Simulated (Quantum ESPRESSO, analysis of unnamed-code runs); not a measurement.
# Vibrations at O_Si (A centre) in Si (Fd-3m) from displaced atoms (Quantum ESPRESSO)

Aim: the highest vibrational modes at O_Si (A centre) in Si (Fd-3m), charge 0, from forces under small displacements. Model: a cell of 54 host atoms with 1 Si taken out and 1 O put in.

Main program and level: Quantum ESPRESSO 7.5; Quantum ESPRESSO plane-wave DFT, PBE, GBRV 1.5 PBE potentials; relaxation and finite-displacement force constants of a defect supercell.

## 1. The structure

The cell holds 54 atoms: 53 Si and 1 O. Its edges and angles: a = 11.600 Å, b = 11.600 Å, c = 11.600 Å, α = 60.0°, β = 60.0°, γ = 60.0°. It derives from Si. Nearest the centre at fractional (0.333, 0.667, 0.667): O35 at 0.04 Å, Si18 at 2.35 Å, Si36 at 2.37 Å, Si30 at 2.38 Å, Si34 at 2.38 Å, Si17 at 3.84 Å, Si25 at 3.85 Å, Si47 at 3.86 Å.

The host's cell was relaxed beforehand at this level; the supercell's shortest repeat is 11.6 Å, and it is sampled at the zone centre.

## 2. Relaxation

Harmonic modes want a structure without forces; the start is slightly displaced and has no symmetry.

The input, pw.in:

```
&CONTROL
  calculation = 'relax'
  prefix = 'pwscf'
  outdir = './tmp'
  pseudo_dir = './pseudo'
  tprnfor = .true.
  disk_io = 'low'
  nstep = 90
  forc_conv_thr = 0.00047
  etot_conv_thr = 0.0001
/
&SYSTEM
  ibrav = 0
  nat = 54
  ntyp = 2
  ecutwfc = 45
  ecutrho = 360
  nbnd = 117
  occupations = 'smearing'
  smearing = 'fd'
  degauss = 0.00073499
  nosym = .true.
/
&ELECTRONS
  conv_thr = 5d-08
  electron_maxstep = 100
  mixing_beta = 0.5
/
&IONS
  ion_dynamics = 'bfgs'
/
ATOMIC_SPECIES
Si    28.0850 si_pbe_v1.uspp.F.UPF
O     15.9990 o_pbe_v1.2.uspp.F.UPF
CELL_PARAMETERS angstrom
   0.0000000000    8.2023517033    8.2023517033
   8.2023517033    0.0000000000    8.2023517033
   8.2023517033    8.2023517033    0.0000000000
ATOMIC_POSITIONS crystal
Si     0.0000213758   -0.0005227037    0.0005249533
Si     0.0828251935    0.0820280056    0.0830099967
Si     0.0007204017   -0.0016205214    0.3350638419
Si     0.0846749034    0.0826444182    0.4162208922
Si    -0.0009739287    0.0009204346    0.6659390077
Si     0.0810500246    0.0847797801    0.7498250847
Si    -0.0011247232    0.3310899950   -0.0012335110
Si     0.0826374131    0.4178586599    0.0817114186
Si    -0.0026155076    0.3313463321    0.3356069921
Si     0.0838851576    0.4163220555    0.4160261466
Si     0.0000675386    0.3314763340    0.6657254397
Si     0.0843045803    0.4142186457    0.7509688649
Si     0.0003047703    0.6652946406    0.0013125522
Si     0.0835947960    0.7498551778    0.0832738813
Si     0.0024322471    0.6667193595    0.3310403272
Si     0.0856429283    0.7479086729    0.4159286625
Si     0.0031126561    0.6649479883    0.6672122600
Si     0.0850253737    0.7493625771    0.7484442307
Si     0.3340695628   -0.0008578726    0.0005126385
Si     0.4167540923    0.0820102945    0.0858765970
Si     0.3328403243    0.0007257503    0.3329790715
Si     0.4170431108    0.0825980970    0.4152308283
Si     0.3323484911   -0.0014355510    0.6697458266
Si     0.4161629630    0.0801934117    0.7516867243
Si     0.3348172656    0.3341481594   -0.0016618451
Si     0.4154000849    0.4172592175    0.0840015256
Si     0.3345638035    0.3313201152    0.3348890082
Si     0.4171563119    0.4159561632    0.4168218165
Si     0.3324845179    0.3341610790    0.6654781387
Si     0.4187357051    0.4157919598    0.7500635105
Si     0.3336557912    0.6657226744    0.0008998398
Si     0.4162331231    0.7515004004    0.0837570025
Si     0.3332870379    0.6636256692    0.3340136177
Si     0.4174264407    0.7475944890    0.4153500825
O      0.3344753662    0.6640036252    0.6696297187
Si     0.4178757963    0.7496924654    0.7491665016
Si     0.6672819829    0.0006693086   -0.0009919101
Si     0.7485070457    0.0846814852    0.0829359593
Si     0.6659077998    0.0012340460    0.3321638179
Si     0.7518495632    0.0818362530    0.4165947644
Si     0.6659361341    0.0005136256    0.6663163598
Si     0.7511239264    0.0828729480    0.7468070192
Si     0.6677905021    0.3290163348    0.0004243947
Si     0.7492472484    0.4188439934    0.0825398875
Si     0.6662838764    0.3360004967    0.3309056462
Si     0.7483711120    0.4177946320    0.4181752144
Si     0.6669257095    0.3350833242    0.6646243200
Si     0.7497242301    0.4154917007    0.7501821557
Si     0.6672202432    0.6684119479   -0.0028902085
Si     0.7510362886    0.7489880787    0.0840634679
Si     0.6664906384    0.6658181759    0.3329119380
Si     0.7493753490    0.7500761710    0.4166050508
Si     0.6687018631    0.6676563177    0.6631559557
Si     0.7499583648    0.7506585187    0.7481139677
K_POINTS gamma
```

Command:

```console
$ OMP_NUM_THREADS=1 mpirun -n 4 pw.x -in pw.in > pw.out
```

The log of the run:

```text
[shortened: banners, details of potentials and solvers, and blank lines are left out]
     gamma-point specific algorithms are used
     bravais-lattice index     =            0
     lattice parameter (alat)  =      21.9206  a.u.
     unit-cell volume          =    7448.0358 (a.u.)^3
     number of atoms/cell      =           54
     number of atomic types    =            2
     number of electrons       =       218.00
     number of Kohn-Sham states=          117
     kinetic-energy cutoff     =      45.0000  Ry
     charge density cutoff     =     360.0000  Ry
     scf convergence threshold =      5.0E-08
     mixing beta               =       0.5000
     number of iterations used =            8  plain     mixing
     energy convergence thresh.=      1.0E-04
     force convergence thresh. =      4.7E-04
     Exchange-correlation= SLA  PW   PBE  PBE
                           (   1   4   3   4   0   0   0)
     nstep                     =           90
     crystal axes: (cart. coord. in units of alat)
               a(1) = (   0.000000   0.707107   0.707107 )
               a(2) = (   0.707107   0.000000   0.707107 )
               a(3) = (   0.707107   0.707107   0.000000 )
     PseudoPot. # 1 for Si read from file:
     si_pbe_v1.uspp.F.UPF
     Pseudo is Ultrasoft + core correction, Zval =  4.0
[...]
PseudoPot. # 2 for O  read from file:
     o_pbe_v1.2.uspp.F.UPF
     Pseudo is Ultrasoft + core correction, Zval =  6.0
[...]
atomic species   valence    mass     pseudopotential
     Si                4.00    28.08500     Si( 1.00)
     O                 6.00    15.99900     O ( 1.00)
     No symmetry found
     site n.     atom                  positions (alat units)
         1        Si     tau(   1) = (   0.0000016   0.0003863  -0.0003545  )
         2        Si     tau(   2) = (   0.1166995   0.1172632   0.1165688  )
         3        Si     tau(   3) = (   0.2357800   0.2374353  -0.0006365  )
         4        Si     tau(   4) = (   0.3527510   0.3541868   0.1183126  )
[...]
number of k points=     1  Fermi-Dirac smearing, width (Ry)=  0.0007
                       cart. coord. in units 2pi/alat
        k(    1) = (   0.0000000   0.0000000   0.0000000), wk =   2.0000000
     Dense  grid:   429721 G-vectors     FFT dimensions: ( 135, 135, 135)
     Smooth grid:   151818 G-vectors     FFT dimensions: (  96,  96,  96)
     starting charge     217.9644, renormalised to     218.0000
     Self-consistent Calculation
     iteration #  1     ecut=    45.00 Ry     beta= 0.50
     total energy              =    -539.48747799 Ry
     estimated scf accuracy    <       2.18086237 Ry
     iteration #  2     ecut=    45.00 Ry     beta= 0.50
     total energy              =    -539.16859602 Ry
     estimated scf accuracy    <       2.16103083 Ry
     iteration #  3     ecut=    45.00 Ry     beta= 0.50
     total energy              =    -539.62097982 Ry
     estimated scf accuracy    <       0.83435787 Ry
[...]
c_bands:  1 eigenvalues not converged
[...]
estimated scf accuracy    <       0.00001448 Ry
[... 466 further cycles ...]
     iteration #  6     ecut=    45.00 Ry     beta= 0.50
     total energy              =    -539.79269908 Ry
     estimated scf accuracy    <          2.2E-09 Ry
     iteration #  7     ecut=    45.00 Ry     beta= 0.50
     total energy              =    -539.79269908 Ry
     estimated scf accuracy    <          7.3E-10 Ry
     iteration #  8     ecut=    45.00 Ry     beta= 0.50
     End of self-consistent calculation
          k = 0.0000 0.0000 0.0000 ( 19007 PWs)   bands (ev):
   -13.9329  -5.8251  -4.6892  -4.5618  -4.5577  -4.5429  -4.5347  -4.5201
    -4.4856  -4.2870  -4.1596  -4.0348  -4.0198  -3.9855  -3.9595  -3.5027
    -3.3661  -2.7368  -2.7096  -2.7031  -2.6975  -2.6935  -2.6756  -2.6398
    -2.6345  -2.5969  -2.5648  -1.7118  -1.5509  -0.8255  -0.8219  -0.8114
[...]
the Fermi energy is     6.2895 ev
!    total energy              =    -539.79269908 Ry
     estimated scf accuracy    <          1.8E-10 Ry
     smearing contrib. (-TS)   =      -0.00000000 Ry
     internal energy E=F+TS    =    -539.79269908 Ry
     The total energy is F=E-TS. E is the sum of the following terms:
     one-electron contribution =      99.41730929 Ry
     hartree contribution      =      50.14477580 Ry
     xc contribution           =    -235.55042982 Ry
     ewald contribution        =    -453.80435435 Ry
     convergence has been achieved in   8 iterations
     Forces acting on atoms (cartesian axes, Ry/au):
     atom    1 type  1   force =     0.00030359    0.00012965   -0.00003541
     atom    2 type  1   force =    -0.00011747   -0.00004404   -0.00003302
     atom    3 type  1   force =    -0.00017295   -0.00013008    0.00011516
     atom    4 type  1   force =     0.00005373   -0.00029260    0.00002222
[...]
Total force =     0.001996     Total SCF correction =     0.000025
     Energy error            =      9.6E-06 Ry
     Gradient error          =      5.4E-04 Ry/Bohr
     number of scf cycles    =  53
     number of bfgs steps    =  52
     energy             old  =    -539.7926894774 Ry
     energy             new  =    -539.7926990781 Ry
     CASE: energy            _new < energy            _old
     new trust radius        =       0.0020595175 bohr
     new conv_thr            =       0.0000000005 Ry
ATOMIC_POSITIONS (crystal)
Si               0.0001690775       -0.0004852502       -0.0020872977
Si               0.0823925371        0.0848692765        0.0802850392
Si              -0.0025514405        0.0022042160        0.3304794951
Si               0.0808056844        0.0851307286        0.4137543120
[...]
Self-consistent Calculation
     iteration #  1     ecut=    45.00 Ry     beta= 0.50
     total energy              =    -539.79270413 Ry
     estimated scf accuracy    <       0.00000172 Ry
     iteration #  2     ecut=    45.00 Ry     beta= 0.50
     total energy              =    -539.79270432 Ry
     estimated scf accuracy    <       0.00000055 Ry
     iteration #  3     ecut=    45.00 Ry     beta= 0.50
     total energy              =    -539.79270440 Ry
     estimated scf accuracy    <       0.00000029 Ry
[...]
estimated scf accuracy    <       0.00000007 Ry
     iteration #  5     ecut=    45.00 Ry     beta= 0.50
     total energy              =    -539.79270445 Ry
     estimated scf accuracy    <       0.00000002 Ry
     iteration #  6     ecut=    45.00 Ry     beta= 0.50
     total energy              =    -539.79270445 Ry
     estimated scf accuracy    <          6.4E-10 Ry
     iteration #  7     ecut=    45.00 Ry     beta= 0.50
     End of self-consistent calculation
          k = 0.0000 0.0000 0.0000 ( 19007 PWs)   bands (ev):
   -13.9321  -5.8251  -4.6891  -4.5612  -4.5577  -4.5429  -4.5347  -4.5201
    -4.4855  -4.2875  -4.1599  -4.0346  -4.0195  -3.9855  -3.9593  -3.5027
    -3.3660  -2.7364  -2.7093  -2.7032  -2.6977  -2.6933  -2.6753  -2.6399
    -2.6345  -2.5968  -2.5651  -1.7120  -1.5509  -0.8254  -0.8221  -0.8113
[...]
the Fermi energy is     6.2895 ev
!    total energy              =    -539.79270445 Ry
     estimated scf accuracy    <          2.5E-10 Ry
     smearing contrib. (-TS)   =      -0.00000000 Ry
     internal energy E=F+TS    =    -539.79270445 Ry
     The total energy is F=E-TS. E is the sum of the following terms:
     one-electron contribution =      99.41990428 Ry
     hartree contribution      =      50.14363300 Ry
     xc contribution           =    -235.55021994 Ry
     ewald contribution        =    -453.80602180 Ry
     convergence has been achieved in   7 iterations
     Forces acting on atoms (cartesian axes, Ry/au):
     atom    1 type  1   force =     0.00012944    0.00009145    0.00003014
     atom    2 type  1   force =    -0.00009452    0.00002485   -0.00006178
     atom    3 type  1   force =    -0.00010977   -0.00004786    0.00005947
     atom    4 type  1   force =     0.00001557   -0.00020458    0.00003195
[...]
Total force =     0.001393     Total SCF correction =     0.000027
     Energy error            =      5.4E-06 Ry
     Gradient error          =      3.5E-04 Ry/Bohr
     bfgs converged in  54 scf cycles and  53 bfgs steps
     (criteria: energy <  1.0E-04 Ry, force <  4.7E-04 Ry/Bohr)
     End of BFGS Geometry Optimization
     Final energy             =    -539.7927044550 Ry
Begin final coordinates
ATOMIC_POSITIONS (crystal)
Si               0.0001690775       -0.0004852502       -0.0020872977
Si               0.0823925371        0.0848692765        0.0802850392
Si              -0.0025514405        0.0022042160        0.3304794951
Si               0.0808056844        0.0851307286        0.4137543120
[...]
End final coordinates
   JOB DONE.
```

Elapsed: 59 min, on 4 MPI ranks of Arm Neoverse N1, shared host; peak memory 2.9 GiB; 3.9 h of CPU time.

Relaxation path (22 of 54):

| step | energy less that of the first step (eV) |
| --- | --- |
| 0 | 0.0000 |
| 3 | -0.4126 |
| 5 | -0.5285 |
| 8 | -0.5640 |
| 10 | -0.5726 |
| 13 | -0.6098 |
| 15 | -0.6505 |
| 18 | -0.6926 |
| 20 | -0.7688 |
| 23 | -1.0474 |
| 25 | -1.1341 |
| 28 | -1.2971 |
| 30 | -1.3853 |
| 33 | -1.4962 |
| 35 | -1.5305 |
| 38 | -1.5444 |
| 40 | -1.5519 |
| 43 | -1.5569 |
| 45 | -1.5584 |
| 48 | -1.5594 |
| 50 | -1.5600 |
| 53 | -1.5604 |

The atoms that moved most (Å):

| atom | dx | dy | dz | length |
| --- | --- | --- | --- | --- |
| O35 | -0.002 | 1.014 | 0.005 | 1.014 |
| Si36 | -0.190 | 0.081 | -0.205 | 0.291 |
| Si30 | 0.197 | 0.065 | 0.182 | 0.276 |
| Si18 | 0.130 | -0.184 | -0.128 | 0.259 |
| Si34 | -0.091 | -0.174 | 0.127 | 0.234 |
| Si23 | -0.145 | 0.017 | -0.109 | 0.182 |
| Si29 | 0.123 | 0.050 | 0.123 | 0.181 |
| Si24 | 0.008 | -0.093 | 0.026 | 0.097 |

First to last step the energy falls by 1.560 eV; the largest move, 1.01 Å, is that of O35.

## 3. Displaced atoms

Forces at +u and −u give one row of force constants by a central difference; the threshold is tighter, since small differences of forces are read.

7 atoms, the light atom and those nearest to it (Si25, Si30, Si31, O35, Si36, Si47 and Si53) are moved by ±0.015 Å along x, y and z, one at a time: 42 runs. The first:

The input, pw.in:

```
&CONTROL
  calculation = 'scf'
  prefix = 'pwscf'
  outdir = './tmp'
  pseudo_dir = './pseudo'
  tprnfor = .true.
  disk_io = 'low'
/
&SYSTEM
  ibrav = 0
  nat = 54
  ntyp = 2
  ecutwfc = 45
  ecutrho = 360
  nbnd = 117
  occupations = 'smearing'
  smearing = 'fd'
  degauss = 0.00073499
  nosym = .true.
/
&ELECTRONS
  conv_thr = 1d-09
  electron_maxstep = 100
  mixing_beta = 0.5
  startingpot = 'file'
  startingwfc = 'file'
/
ATOMIC_SPECIES
Si    28.0850 si_pbe_v1.uspp.F.UPF
O     15.9990 o_pbe_v1.2.uspp.F.UPF
CELL_PARAMETERS angstrom
   0.0000000000    8.2023517033    8.2023517033
   8.2023517033    0.0000000000    8.2023517033
   8.2023517033    8.2023517033    0.0000000000
ATOMIC_POSITIONS crystal
Si     0.0001690775   -0.0004852502   -0.0020872977
Si     0.0823925371    0.0848692765    0.0802850392
[... 15 atom lines left out ...]
Si     0.0581121434    0.7606991916    0.7529598004
[... 4 atom lines left out ...]
Si     0.3355423883   -0.0179172592    0.6685925549
[... 6 atom lines left out ...]
Si     0.4217725273    0.4349199867    0.7549325957
[... 3 atom lines left out ...]
Si     0.4200529202    0.7604290551    0.3914702400
O      0.3967718944    0.6023458978    0.7310044585
Si     0.4219306300    0.7206993299    0.7549684646
[... 17 atom lines left out ...]
Si     0.7433931430    0.7537105868    0.7486548369
K_POINTS gamma
```

The log of the run:

```text
[shortened: banners, details of potentials and solvers, and blank lines are left out]
[banner, memory and clock lines left out]
     gamma-point specific algorithms are used
     bravais-lattice index     =            0
     lattice parameter (alat)  =      21.9206  a.u.
     unit-cell volume          =    7448.0358 (a.u.)^3
     number of atoms/cell      =           54
     number of atomic types    =            2
     number of electrons       =       218.00
     number of Kohn-Sham states=          117
     kinetic-energy cutoff     =      45.0000  Ry
     charge density cutoff     =     360.0000  Ry
     scf convergence threshold =      1.0E-09
     mixing beta               =       0.5000
     number of iterations used =            8  plain     mixing
     Exchange-correlation= SLA  PW   PBE  PBE
                           (   1   4   3   4   0   0   0)
     crystal axes: (cart. coord. in units of alat)
               a(1) = (   0.000000   0.707107   0.707107 )
[...]
The initial density is read from file :
     ./tmp/pwscf.save/charge-density
     Self-consistent Calculation
     iteration #  1     ecut=    45.00 Ry     beta= 0.50
     total energy              =    -539.79147204 Ry
     estimated scf accuracy    <       0.00310503 Ry
     iteration #  2     ecut=    45.00 Ry     beta= 0.50
[...]
total energy              =    -539.79259037 Ry
     estimated scf accuracy    <          2.5E-09 Ry
     iteration # 11     ecut=    45.00 Ry     beta= 0.50
[...]
k = 0.0000 0.0000 0.0000 ( 19007 PWs)   bands (ev):
   -13.9299  -5.8254  -4.6865  -4.5618  -4.5572  -4.5443  -4.5342  -4.5215
[...]
the Fermi energy is     6.2900 ev
!    total energy              =    -539.79259037 Ry
     estimated scf accuracy    <          6.9E-10 Ry
[...]
convergence has been achieved in  11 iterations
     Forces acting on atoms (cartesian axes, Ry/au):
     atom    1 type  1   force =     0.00015647    0.00007418    0.00004784
[...]
Total force =     0.009673     Total SCF correction =     0.000052
```

The job ended after 75 s (4 MPI ranks; peak memory 2.9 GiB).

Force on O35 when it is itself moved (eV/Å):

| move | Fx | Fy | Fz |
| --- | --- | --- | --- |
| −x | 0.2236 | 0.0002 | 0.2081 |
| +x | -0.2297 | 0.0004 | -0.2075 |
| −y | -0.0032 | 0.0585 | 0.0006 |
| +y | -0.0030 | -0.0507 | -0.0002 |
| −z | 0.2046 | 0.0007 | 0.2269 |
| +z | -0.2110 | -0.0001 | -0.2266 |

The 42 runs took 53 min together.

## 4. The modes

The force constants among the moved atoms are symmetrised, corrected on the diagonal by the sum over all atoms, weighted by the masses and diagonalised.

Frequencies (cm⁻¹): 118, 152, 158, 214, 226, 254, 272, 339, 352, 354, 356, 364, 365, 367, 371, 419, 420, 473, 478, 505, 788.

The highest, neighbours within 1.3 cm⁻¹ together:

| mode (cm⁻¹) | modes | mostly on | share |
| --- | --- | --- | --- |
| 788 | 1 | O35 | 0.78 |
| 505 | 1 | 2 Si atoms | 0.87 |
| 478 | 1 | 6 Si atoms | 1.00 |
| 473 | 1 | 6 Si atoms | 1.00 |
| 420 | 2 | 6 Si atoms | 1.00 |
| 371 | 1 | 4 Si atoms | 0.97 |
| 367 | 1 | 4 Si atoms | 0.99 |
| 364 | 2 | 4 Si atoms | 0.98 |

With one mass changed (modes that lie mostly on that atom and can be followed):

| atom | new mass (u) | mode (cm⁻¹) | with the new mass (cm⁻¹) | old over new |
| --- | --- | --- | --- | --- |
| O35 | 17.999 | 788 | 754 | 1.046 |
| O35 | 17.999 | 152 | 146 | 1.038 |
| O35 | 17.999 | 118 | 112 | 1.053 |

## 5. Results

| Property | Result |
| --- | --- |
| atoms displaced | 7 |
| highest modes | 788, 505, 478, 473 cm⁻¹ |
| highest mode lies on | O35, share 0.78 |

What this shows: The highest mode lies at 788 cm⁻¹, with a share of 0.78 on O35. In the relaxed cell the nearest neighbours of O35 are Si36 at 1.71 Å, Si30 at 1.71 Å and Si31 at 3.20 Å. A mass of 18.00 u on O35 moves the 788 cm⁻¹ mode to 754 cm⁻¹, a ratio of 1.046 against 1.061 for the atom alone on a fixed wall. The host's spectrum isn't part of this session; modes inside it are discrete here only because the other atoms are held. The runs told in this session's steps took 1.9 h of wall time together, on 4 MPI ranks. Limits: harmonic modes at zero temperature, one cell at the zone centre, and PBE's own bond lengths, which move frequencies by a few per cent; hydrogen in a bridge or a short hydrogen bond is strongly anharmonic, and modes on the outer displaced atoms depend on the cut.

[Logs are printed without paths, hosts, clocks, repeated set-up lines and the standing remarks that a program may print on its own settings, such as how far it seeks lower states.]

[Hosts, paths, dates, database ids (printed as entryN), source tags and the programs' standing remarks are cut or masked in the printed files.]
